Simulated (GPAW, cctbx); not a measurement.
# How far are the atoms of TiCd3O from free atoms?

Question: by how much does bonding change the X-ray structure factors of TiCd3O, and what does a routine refinement make of it?

The cell comes from substitution in a known structure type and wasn't matched to any measured phase. All numbers below are calculated.

## 1. Relax the structure

The density hangs on the geometry, so cell and atoms are relaxed first, with the symmetry held. The cutoff is set higher than for the density because stress converges slowly with plane waves.

Settings: GPAW 26.7.0, PBE, 900 eV, 5×5×5 k-points, Fermi–Dirac width 0.1 eV, BFGS to 0.03 eV/Å.

```text
cell
1.0
     4.181000000    0.000000000    0.000000000
     0.000000000    4.181000000    0.000000000
     0.000000000    0.000000000    4.181000000
Cd Ti O
3 1 1
Direct
0.500000000 0.000000000 0.500000000
0.000000000 0.500000000 0.500000000
0.500000000 0.500000000 0.000000000
0.000000000 0.000000000 0.000000000
0.500000000 0.500000000 0.500000000
```

```console
$ OMP_NUM_THREADS=1 mpirun -n 4 gpaw python run.py > gpaw.log
```

```text
BFGS:    0      -11.421100        3.776501
BFGS:    1      -11.986589        3.211315
BFGS:    2      -13.115669        1.849230
BFGS:    3      -13.694506        0.758528
BFGS:    4      -13.833180        0.138054
BFGS:    5      -13.838706        0.013964
cell  4.6036 4.6036 4.6036  90.00 90.00 90.00
volume 97.567 A^3, largest force 0.000 eV/A, largest stress 0.11 GPa
```

The cell moved far, while the k-mesh and basis were chosen for the start, so the final shape may be somewhat biased.

After 5 steps the volume has changed by +33.5 % and the energy by -2.418 eV; the largest stress left is 0.11 GPa. It took 54 s on 4 cores of Intel(R) Xeon(R) Platinum 8488C (Sapphire Rapids) (shared host), peak memory 1 GiB.

Relaxed structure: Pm-3m (no. 221), a = 4.6036 Å, b = 4.6036 Å, c = 4.6036 Å, α = 90.00°, β = 90.00°, γ = 90.00°.

| atom | mult. | x | y | z |
| --- | --- | --- | --- | --- |
| Cd1 | 3 | 1/2 | 0 | 1/2 |
| Ti1 | 1 | 0 | 0 | 0 |
| O1 | 1 | 1/2 | 1/2 | 1/2 |

## 2. The all-electron density

X-rays see the whole electron density, so the PAW density is rebuilt with its core regions. Subtracting spherical free atoms from the same code cancels the cores and leaves the deformation density Δρ, the part due to bonding.

Settings: PBE, 550 eV, 5×5×5 k-points, Fermi–Dirac width 0.1 eV; primitive cell of 5 atoms.

```console
$ OMP_NUM_THREADS=1 mpirun -n 4 gpaw python run.py > gpaw.log
```

```text
|iter:   1|       0s |  -15.822583 | -0.47 |       |
|iter:   2|       0s |  -14.936722 | -1.79 | -1.26 |
|iter:   3|       1s |  -13.570222 | -1.09 | -1.31 |
...
|iter:   9|       3s |  -13.464106c| -5.55 | -3.43 |
|iter:  10|       4s |  -13.464107c| -6.63 | -4.01c|
|iter:  11|       4s |  -13.464111c| -7.78c| -4.54c|
```

```text
grid (50, 50, 50)  electrons 174.000  moved by bonding 0.960 e
deformation density beyond 0.5 A of the nuclei: max 0.137, min -0.078 e/A^3
atom        x       y       z   Voronoi charge  moment
Cd1    0.5000  0.0000  0.5000      0.179       0.00
Cd2    0.0000  0.5000  0.5000      0.179       0.00
Cd3    0.5000  0.5000  0.0000      0.179       0.00
Ti4    0.0000  0.0000  0.0000     -0.148       0.00
O 5    0.5000  0.5000  0.5000     -0.390       0.00
mean inner potential of superposed free atoms 18.252 V
total magnetic moment 0.000 muB
```

Deformation density in a plane through the shortest contact of the Cd atom at the origin, in 0.01 e/Å³ (clipped at ±99); x from -1.6 to 3.9 Å, y from 2.4 down to -2.4 Å:

```text
 -2  -3   1   3   3   3   2   0  -4   2   .   .   4  -5  -1   2
 -4  -2   1   2   3   3   2   0  -4  -2   .   .   1  -5  -1   2
 -6  -1   1   2   2   2   2   0  -2  -7  -5  -3  -7  -3   0   1
 -1  -1   0  -1  -1  -1  -1   0  -1  -2  -2  -2  -2  -1   0   0
  3   0  -3  -6  -5  -5  -5  -2   0   4   7   8   5   1  -1  -4
  7   0  -7  -1   .   3  -4  -5   3   9  12   .  11   5  -3  -7
 11   2  -7  14   .   .   5  -6   4  12   .   .  11   7  -3  -3
  7   0  -7  -1   .   3  -4  -5   3   9  12   .  11   5  -3  -7
  3   0  -3  -6  -5  -5  -5  -2   0   4   7   8   5   1  -1  -4
 -1  -1   0  -1  -1  -1  -1   0  -1  -2  -2  -2  -2  -1   0   0
 -6  -1   1   2   2   2   2   0  -2  -7  -5  -3  -7  -3   0   1
 -4  -2   1   2   3   3   2   0  -4  -2   .   .   1  -5  -1   2
 -2  -3   1   3   3   3   2   0  -4   2   .   .   4  -5  -1   2
```

Atoms in or within 0.15 Å of the plane: Cd (0.0, 0.0), Cd (2.3, 2.3), Cd (2.3, -2.3), O (2.3, 0.0) Å. Dots mark points within about 0.45 Å of a nucleus; large values next to them are atomic features.

O gains most (-0.39 e) and Cd loses most (+0.18 e); O is the most electronegative element, but the order of the others doesn't follow electronegativity. Such charges fall far short of formal ones, since overlapping free atoms already put density on their neighbours. Along the shortest contact from the Cd atom at the map's origin, Cd–O at 2.30 Å, Δρ is -0.01 e/Å³ at the midpoint; the highest value on the line, +0.14, lies at the edge of the range, 0.5 Å from Cd, and is an atomic rather than a bond feature: little piles up between the atoms. At the midpoints of other shortest contacts it is -0.01 (Cd–Cd, 3.25 Å) and +0.01 (Cd–Ti, 3.25 Å) e/Å³. Point values carry grid noise of about 0.01 e/Å³. The run needed 11 iterations, 13 s.

## 3. From the density to structure factors

The Fourier components of Δρ, added to those of the free atoms, give the static X-ray structure factors; the Mott–Bethe relation turns them into the Fourier components V of the potential that fast electrons feel.

```text
static structure factors of the conventional cell: F in electrons, V (Mott-Bethe) in volts
   h  k  l      d  |F| table  |F| free   |F| DFT   change   |V| free  |V| DFT  change %
   0  1  0  4.6036    32.359    32.336    32.346    0.010     1.657    1.647     -0.6
   0  1  1  3.2552    17.781    17.846    17.542   -0.303     0.077    0.228    196.6
   1  1  1  2.6579   129.508   129.389   128.756   -0.633     9.496    9.706      2.2
   0  2  0  2.3018   134.587   134.340   134.495    0.156     9.872    9.833     -0.4
   0  2  1  2.0588    26.559    26.516    26.671    0.154     1.490    1.459     -2.1
   1  2  1  1.8794    16.416    16.412    16.321   -0.091     0.263    0.279      5.7
   0  2  2  1.6276   115.621   115.462   115.680    0.219     7.285    7.258     -0.4
   1  2  2  1.5345    23.143    23.106    23.168    0.062     1.205    1.198     -0.6
   0  3  0  1.5345    23.143    23.106    23.172    0.065     1.205    1.198     -0.6
   0  3  1  1.4558    15.378    15.350    15.368    0.019     0.264    0.262     -0.7
   1  3  1  1.3880    99.074    99.016    99.187    0.170     5.339    5.323     -0.3
   2  2  2  1.3289   103.113   103.092   103.240    0.148     5.883    5.871     -0.2
   0  3  2  1.2768    20.885    20.874    20.934    0.060     1.005    1.001     -0.5
   1  3  2  1.2304    14.526    14.505    14.569    0.065     0.249    0.244     -1.8
```

The largest X-ray change is -0.63 e on 111, 0.5 % of |F|. For electrons V goes as (Z − F)/g², so a change of F counts against Z − F, which is small at low angle and wherever the atoms' terms cancel: |V| of 121 moves by +5.7 % (0.26 to 0.28 V) against -0.6 % in |F|. The tabulated Hartree–Fock atoms differ from the free DFT atoms by up to 0.25 e, so the choice of reference atom matters too.

## 4. What a spherical-atom refinement makes of it

Routine crystallography fits spherical atoms. To see the bias, intensities are simulated from tabulated atoms plus the DFT change ΔF, so that bonding alone can misfit (6402 reflections of the full sphere, merged to the counts below, to 0.4 Å, 1.5 % proportional noise plus counting noise, assumed isotropic U as listed, Δρ smeared by the mean U) and refined with cctbx over different ranges.

```
                    range  data      R1  GooF  U Cd1 (true 0.0078)  U Ti1 (true 0.0104)  U O1 (true 0.0137)  largest shift (Å)  Δρ max, min (e/Å³)
                 all data   205  0.0032  1.00               0.0078               0.0104              0.0137             0.0000         0.30, -0.17
 low resolution, d > 0.84    33  0.0026  1.22               0.0078               0.0104              0.0135             0.0000         0.10, -0.07
     high order, d < 0.75   163  0.0035  0.94               0.0078               0.0103              0.0137             0.0000         0.32, -0.15
occupancies free, d > 0.7    50  0.0027  1.24               0.0078               0.0103              0.0145             0.0000         0.11, -0.10
```

With all data GooF is 1.00, so at this noise the bonding hardly shows; the top residual peak lies 1.98 Å from Ti and 2.00 Å from Cd. No U is off by more than 3 s.u. at low resolution. Symmetry fixes every coordinate, so the shifts are zero by construction. With Cd1 held at 1 and the scale free, the other occupancies refine to Ti1 0.999(0.003) and O1 1.013(0.009), within three s.u. of full.

## 5. Answer

Bonding moves 0.96 e in the primitive cell of TiCd3O and changes the structure factors of the conventional cell in the table above by at most 0.63 e (111, 0.5 %), and among reflections above 2 % of the strongest by up to 1.7 % (011). The shortest bond, Cd–O, has Δρ = -0.01 e/Å³ at its midpoint. With all data GooF is 1.00, so at this noise the bonding hardly shows. Limits: static density, frozen cores, no spin–orbit coupling; no Hubbard U on Ti.

[Outputs are excerpts: Python notices, other lines and further rows are left out; steps that failed or that the build refused (PBEsol, TPSS) are not shown.]

[Logs are printed without paths, hosts, clocks, repeated set-up lines and the standing remarks that a program may print on its own settings, such as how far it seeks lower states.]
